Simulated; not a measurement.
# What BiSb (model cell, started as rocksalt type) distorts into, part 2 of 3

Which phase does BiSb (model cell, started as rocksalt type) fall into along its unstable mode, and how much energy does it gain?

DFT PBE, scalar-relativistic, plane waves, PAW.

So far, highest frequency on the path or at a solved wavevector (cm⁻¹): step 2 (response at finite wavevector) 126. Also lowest frequency on the path (cm⁻¹): step 2 -109.

The structure was built from a prototype and need not be the compound's stable phase.

## (5) Energy along the mode, all amplitudes (two of the runs are shown above)

An imaginary frequency means negative curvature, so the energy should fall and then rise again as anharmonic terms take over.

This step gave:

* depth at the lowest point sampled: 26.98 meV/atom
* largest atomic shift at that point: 0.22 Å

Energy from the parent against largest atomic shift:

```csv
largest atomic shift (Å),energy from the parent (meV/atom)
0.000,0
0.040,-3.31
0.080,-12.3
0.140,-26.2
0.220,-27.0
0.320,19.2
```

Displacement at unit largest shift by atom:

```csv
atom,x (Å),y (Å),z (Å),size
Bi1,0.336,-0.336,-0.336,0.582
Sb2,-0.577,0.577,0.577,0.999
```

The lowest of the steps tried is at 0.22 Å, 27.0 meV/atom below the parent; the bottom of the well need not coincide with a step.

## (6) Relaxing from the distorted cell

Starting from the lowest point found, all atoms and the cell are let go, so that strain and other modes of the same symmetry can join in.

Contents of input.yaml:

```yaml
crystal:
  lattice:
    - [0.0, 3.1979406162, 3.1979406162]
    - [3.1979406162, 0.0, 3.1979406162]
    - [3.1979406162, 3.1979406162, 0.0]
  atoms:
    - { symbol: Bi, position: [-0.0347121889, 0.0115707296, 0.0115707296] }
    - { symbol: Sb, position: [0.5595775881, 0.480140804, 0.480140804] }
kpoints:
  mp_grid: { grid: [12, 12, 12] }
hamiltonian:
  xc: pbe
scf:
  occupations: { method: methfessel_paxton, width: 0.15 }
output:
  forces: true
  stress: true
  eigenvalues: true
relax:
  adjacent_minimum: "off"
  f_tol: 0.002
  max_steps: 120
  cell: { stress_tol: 0.03 }
```

Command:

```sh
> dft run input.yaml --threads 4 --pin off --max-ram 7168MiB --backend cpu --events-out ev --progress --plain --runs-dir out
```

Numbers of over 12 decimals in the logs are rounded to 6 here.

Output:

```text
[...]
Crystal: 2 atoms, lattice volume = 65.410 Å³
Basis set: ecut = 420 eV, 1243 PW (Γ), exchange–correlation on 64×64×64 points (8 copies of the dense FFT grid, shifted against one another)
Bands: 19, of which v1, the nominal top of the filled ones, is band 15 counted from 1 (14 counted from 0)
Symmetry: 6 space group operations
[...]
k-points: 189 of 1728 (time reversal used)
[...]
SCF iter   1: F=—  HF=-18881.018636 eV  |F-HF|=—  |Δ(HF+E_count)|=         —  Δρ=1.60e-3  dr2=1.83e-3  ethr=1.77e-3  ⟨swp⟩=5.7  Hψ=17842  notcnv=0
[...]
SCF iter   6: F=-18881.016702 eV  HF=-18881.016702 eV  |F-HF|=4.73e-10  |Δ(HF+E_count)|=   2.17e-8  S|Δr|=    0.00e0  Δρ=1.95e-6  dr2=2.15e-9  ethr=3.33e-10  ⟨swp⟩=6.3  Hψ=18378  notcnv=0
SCF 1 converged in 6 iterations: F = -18881.016702 eV  dr2 = 2.15e-9
[...]
relax step   1: F+E_penalty+E_count = -18881.01670203 eV  Δ(F+E_penalty+E_count) = +0.000e0 eV  max|allowed force component| = 1.286e-1 eV/Å  Δτ_max = 0.0000 Å  P = +1.899 GPa  Ω = 65.410 Å³  (6 SCF iters, dr2 threshold 1.00e-7 eV, accepted)
Crystal: 2 atoms, lattice volume = 68.909 Å³
Basis set: ecut = 420 eV, 1333 PW (Γ), exchange–correlation on 64×64×64 points (8 copies of the dense FFT grid, shifted against one another)
[...]
SCF iter   5: F=-18881.032649 eV  HF=-18881.032649 eV  |F-HF|=7.85e-9  |Δ(HF+E_count)|=   9.26e-7  S|Δr|=    0.00e0  Δρ=1.22e-5  dr2=6.96e-8  ethr=6.67e-10  ⟨swp⟩=7.3  Hψ=19217  notcnv=0
SCF 2 converged in 5 iterations: F = -18881.032649 eV  dr2 = 6.96e-8
relax step   2: F+E_penalty+E_count = -18881.03264880 eV  Δ(F+E_penalty+E_count) = -1.595e-2 eV  max|allowed force component| = 1.861e-1 eV/Å  Δτ_max = 0.0380 Å  P = -1.153 GPa  Ω = 68.909 Å³  energy of the carried Pulay correction = -6.704e-4 eV  (5 SCF iters, dr2 threshold 2.00e-7 eV, accepted)
Crystal: 2 atoms, lattice volume = 67.653 Å³
Basis set: ecut = 420 eV, 1321 PW (Γ), exchange–correlation on 64×64×64 points (8 copies of the dense FFT grid, shifted against one another)
[...]
SCF iter   5: F=-18881.047114 eV  HF=-18881.047114 eV  |F-HF|=5.92e-9  |Δ(HF+E_count)|=   8.69e-8  S|Δr|=    0.00e0  Δρ=7.32e-6  dr2=1.79e-8  ethr=6.67e-10  ⟨swp⟩=6.7  Hψ=18082  notcnv=0
SCF 3 converged in 5 iterations: F = -18881.047114 eV  dr2 = 1.79e-8
relax step   3: F+E_penalty+E_count = -18881.04711366 eV  Δ(F+E_penalty+E_count) = -1.446e-2 eV  max|allowed force component| = 6.271e-2 eV/Å  Δτ_max = 0.0216 Å  P = +0.065 GPa  Ω = 67.653 Å³  energy of the carried Pulay correction = -4.338e-4 eV  (5 SCF iters, dr2 threshold 2.00e-7 eV, accepted)
[...]
relax step   4: F+E_penalty+E_count = -18881.05021460 eV  Δ(F+E_penalty+E_count) = -3.101e-3 eV  max|allowed force component| = 1.720e-2 eV/Å  Δτ_max = 0.0127 Å  P = +0.310 GPa  Ω = 67.734 Å³  energy of the carried Pulay correction = -4.491e-4 eV  (4 SCF iters, dr2 threshold 2.00e-7 eV, accepted)
[...]
relax step   5: F+E_penalty+E_count = -18881.05239980 eV  Δ(F+E_penalty+E_count) = -2.185e-3 eV  max|allowed force component| = 1.480e-2 eV/Å  Δτ_max = 0.0145 Å  P = +0.230 GPa  Ω = 68.421 Å³  energy of the carried Pulay correction = -5.789e-4 eV  (4 SCF iters, dr2 threshold 2.00e-7 eV, accepted)
[...]
relax step   6: F+E_penalty+E_count = -18881.05274070 eV  Δ(F+E_penalty+E_count) = -3.409e-4 eV  max|allowed force component| = 3.352e-3 eV/Å  Δτ_max = 0.0019 Å  P = +0.048 GPa  Ω = 68.804 Å³  energy of the carried Pulay correction = -6.506e-4 eV  (4 SCF iters, dr2 threshold 2.00e-7 eV, accepted)
[...]
relax step   7: F+E_penalty+E_count = -18881.05273854 eV  Δ(F+E_penalty+E_count) = +2.160e-6 eV  max|allowed force component| = 1.624e-4 eV/Å  Δτ_max = 0.0002 Å  P = -0.002 GPa  Ω = 68.891 Å³  energy of the carried Pulay correction = -6.670e-4 eV  (3 SCF iters, dr2 threshold 9.15e-9 eV, accepted)
Basis set: ecut = 420 eV, 1321 PW (Γ), exchange–correlation on 64×60×60 points (8 copies of the dense FFT grid, shifted against one another)
[...]
SCF iter   6: F=-18881.053355 eV  HF=-18881.053355 eV  |F-HF|=2.18e-11  |Δ(HF+E_count)|=  4.87e-10  S|Δr|=    0.00e0  Δρ=1.25e-7  dr2=6.29e-12  ethr=1.00e-12  ⟨swp⟩=5.4  Hψ=19110  notcnv=0
SCF 8 converged in 6 iterations: F = -18881.053355 eV  dr2 = 6.29e-12
relax step   8: F+E_penalty+E_count = -18881.05335530 eV  Δ(F+E_penalty+E_count) = -6.168e-4 eV  max|allowed force component| = 1.134e-4 eV/Å  Δτ_max = 0.0000 Å  P = -0.002 GPa  Ω = 68.891 Å³  stress off target by 9.21e-3 GPa  SCF on the basis re-selected at this cell (its energy is not comparable with the rows above)  (6 SCF iters)
basis re-selected at this cell: Δ(F+E_penalty+E_count) = -6.168e-4 eV, ΔP = -0.000 GPa vs the last step (what re-selecting the basis moved, of the pressure what is left beyond the Pulay correction that the steps carried, after the strain that the cell walked since its last selection, with what the two solves' SCF thresholds leave and, on support functions, any second-order correction that the steps lacked; it is no measure of the basis error at this ecutwfc). The dense FFT grid was sized anew with the basis: this SCF ran on 32×30×30 points, the steps before it on 32×32×32, so part of this shift can come from that change (see relax.cell in the input reference). [rest of the remark cut]
SCF converged after 6 iterations
[...]
Free energy (F): -18881.053355 eV
[...]
Internal energy: -18881.054219 eV  (E = F + TS)
E sigma→0 (E₀):  -18881.053571 eV
Entropy (-TS):   0.000864 eV (0.432 meV/atom)
Fermi energy:    9.002214 eV
[...]
--- Forces (eV/Å), atoms counted from 1 ---
  atom   1  Bi    -0.00011345     0.00011345     0.00011345
  atom   2  Sb     0.00011338    -0.00011338    -0.00011338
  max |Σ_I F_I| component: 6.80e-8 eV/Å
--- Stress (GPa, compression-positive) ---
       -0.002175      -0.005693      -0.005693
       -0.005693      -0.002175       0.005693
       -0.005693       0.005693      -0.002175
  P = ⅓ Tr σ = -0.0022 GPa (-0.022 kbar)
--- Band table (eV; the first three rows and the last of 189) ---
  k-point 0: bands = [... 11 lower, 2.8448, 7.4368, 7.7532, 7.7532, 11.3385, 11.8662, 11.8662, 14.6173]
  k-point 1: bands = [... 11 lower, 2.6620, 7.4721, 7.7390, 7.7595, 11.2730, 11.6210, 11.7109, 14.2717]
  k-point 2: bands = [... 11 lower, 2.1718, 7.5043, 7.7055, 7.8417, 10.8717, 11.2035, 11.3132, 14.0272]
  k-point 188: bands = [... 11 lower, 0.1975, 8.2628, 8.2628, 8.3545, 9.6646, 9.6646, 10.0647, 15.9627]
--- Relaxed structure (7 steps of the walk, 7 accepted, 1 SCFs on fresh bases) ---
  F+E_penalty+E_count = -18881.05335530 eV   max|allowed force component| = 1.134e-4 eV/Å   (the final SCF, on the basis selected at the relaxed cell)
  cell:  # Å, volume = 68.8913 Å³
    - [-0.167139, 3.339384, 3.339384]
    - [3.172245, 1.3877787807814457e-17, 3.172245]
    - [3.172245, 3.172245, 1.3877787807814457e-17]
  atoms:
    - { symbol: Bi, position: [-0.038225, 0.012742, 0.012742] }
    - { symbol: Sb, position: [0.563090, 0.478970, 0.478970] }
```

Elapsed: 44 s, on 4 threads of Arm Neoverse V2, shared host; peak memory 0.59 GiB.

Relaxation path:

```csv
step,energy less that of the first step (eV),largest force component (eV/Å),pressure (GPa),volume (Å³)
1,0.0000,0.1286,1.90,65.41
2,-0.0159,0.1861,-1.15,68.91
3,-0.0304,0.0627,0.06,67.65
4,-0.0335,0.0172,0.31,67.73
5,-0.0357,0.0148,0.23,68.42
6,-0.0360,0.0034,0.05,68.80
7,-0.0360,0.0002,0.00,68.89
8*,-0.0367,0.0001,0.00,68.89
```

Relaxation steps marked * repeat the geometry before them on a plane-wave basis chosen anew for their cell, so energy and pressure can jump there.

Forces are held to the 6 operations that the run works with; a distortion that breaks them can't arise in this run.

| conventional cell, symmetrised | before | after | change |
| --- | --- | --- | --- |
| a (Å) | 4.523 | 4.486 | -0.8 % |
| b (Å) | 4.523 | 4.486 | -0.8 % |
| c (Å) | 11.078 | 11.857 | +7.0 % |
| volume (Å³/atom) | 32.70 | 34.45 | +5.3 % |

The atoms that moved most (Å, as changes of fractional coordinates times the final cell):

```csv
atom,dx,dy,dz,length
Bi1,0.008,-0.008,-0.008,0.014
Sb2,-0.008,0.008,0.008,0.014
```

Final coordinates:

```xyz
2
Lattice="-0.1671 3.3394 3.3394 3.1722 0.0000 3.1722 3.1722 3.1722 0.0000" Properties=species:S:1:pos:R:3 pbc="T T T"
Bi    0.0872   -0.0872   -0.0872
Sb    2.9447    3.3998    3.3998
```

This step gave:

```yaml
pressure: -0.002175 GPa
volume_per_atom: 34.45 Å³
gap_on_the_k_mesh: 0.1200 eV
```

The distorted start has space group R3m; the relaxation ends in R3m.

## (7) The new phase in its own primitive cell

The relaxed structure is symmetrised, reduced to its primitive cell and relaxed tightly, as its phonons need.

input.yaml, the sections that differ from step 6:

```yaml
crystal:
  lattice:
    - [2.2431161515, 1.2950637139, 3.9524859114]
    - [-2.2431161515, 1.2950637139, 3.9524859114]
    - [0.0, -2.5901274278, 3.9524859114]
  atoms:
    - { symbol: Bi, position: [0.01274155, 0.01274155, 0.01274155] }
    - { symbol: Sb, position: [0.4789699836, 0.4789699836, 0.4789699836] }
kpoints:
  mp_grid: { grid: [9, 9, 9] }
relax:
  adjacent_minimum: "off"
  f_tol: 0.001
  max_steps: 60
  cell: { stress_tol: 0.01 }
# hamiltonian, scf, output: as in step 6
```

Output:

```text
[...]
Crystal: 2 atoms, lattice volume = 68.891 Å³
Basis set: ecut = 420 eV, 1321 PW (Γ), exchange–correlation on 64×64×64 points (8 copies of the dense FFT grid, shifted against one another)
Bands: 19, of which v1, the nominal top of the filled ones, is band 15 counted from 1 (14 counted from 0)
Symmetry: 6 space group operations
[...]
k-points: 85 of 729 (time reversal used)
[...]
k-point 84: bands = [... 11 lower, 0.2577, 6.7556, 7.8793, 8.5401, 9.8900, 10.1579, 11.5055, 15.5840]
--- Relaxed structure (5 steps of the walk, 5 accepted, 1 SCFs on fresh bases) ---
[...]
cell:  # Å, volume = 68.8358 Å³
    - [2.243896, 1.295514, 3.946554]
    - [-2.243896, 1.295514, 3.946554]
    - [0, -2.591028, 3.946554]
  atoms:
    - { symbol: Bi, position: [0.012721, 0.012721, 0.012721] }
    - { symbol: Sb, position: [0.478991, 0.478991, 0.478991] }
[key lines of the parts left out:]
SCF converged after 7 iterations
Free energy (F): -18881.059920 eV
Fermi energy:    8.972630 eV
P = ⅓ Tr σ = -0.0034 GPa (-0.034 kbar)
```

Run time: 17 s. Hardware: 4 threads; peak memory 0.48 GiB; 64 s of CPU time.

Relaxation path:

```
step  energy less that of the first step (eV)  largest force component (eV/Å)  pressure (GPa)  volume (Å³)
   1                                   0.0000                          0.0056           -0.02        68.89
   2                                   0.0000                          0.0082            0.02        68.85
   3                                   0.0000                          0.0024            0.00        68.86
   4                                   0.0000                          0.0007           -0.01        68.86
   5                                   0.0000                          0.0005            0.00        68.84
  6*                                   0.0000                          0.0005            0.00        68.84
```

Relaxation steps marked * repeat the geometry before them on a plane-wave basis chosen anew for their cell, so energy and pressure can jump there.

Forces are held to the 6 operations that the run works with; a distortion that breaks them can't arise in this run.

| conventional cell, symmetrised | before | after | change |
| --- | --- | --- | --- |
| a (Å) | 4.486 | 4.488 | +0.0 % |
| b (Å) | 4.486 | 4.488 | +0.0 % |
| c (Å) | 11.857 | 11.840 | -0.2 % |
| volume (Å³/atom) | 34.45 | 34.42 | -0.1 % |

The relaxed structure:

```xyz
2
Lattice="2.2439 1.2955 3.9466 -2.2439 1.2955 3.9466 0.0000 -2.5910 3.9466" Properties=species:S:1:pos:R:3 pbc="T T T"
Bi    0.0000    0.0000    0.1506
Sb    0.0000    0.0000    5.6711
```

This step gave:

```yaml
pressure: -0.003408 GPa
volume_per_atom: 34.42 Å³
gap_on_the_k_mesh: 0.3001 eV
direct_gap_on_mesh: 0.5881 eV
```

The largest force component left is 0.52 meV/Å and the pressure is -0.003 GPa, within the tolerances set. The cell now holds 34.42 Å³/atom.

[end of part 2 of 3]

[Logs are printed without paths, hosts, clocks, repeated set-up lines and the standing remarks that a program may print on its own settings, such as how far it seeks lower states.]

[Hosts, paths, dates, database ids (printed as entryN), source tags and the programs' standing remarks are cut or masked in the printed files.]
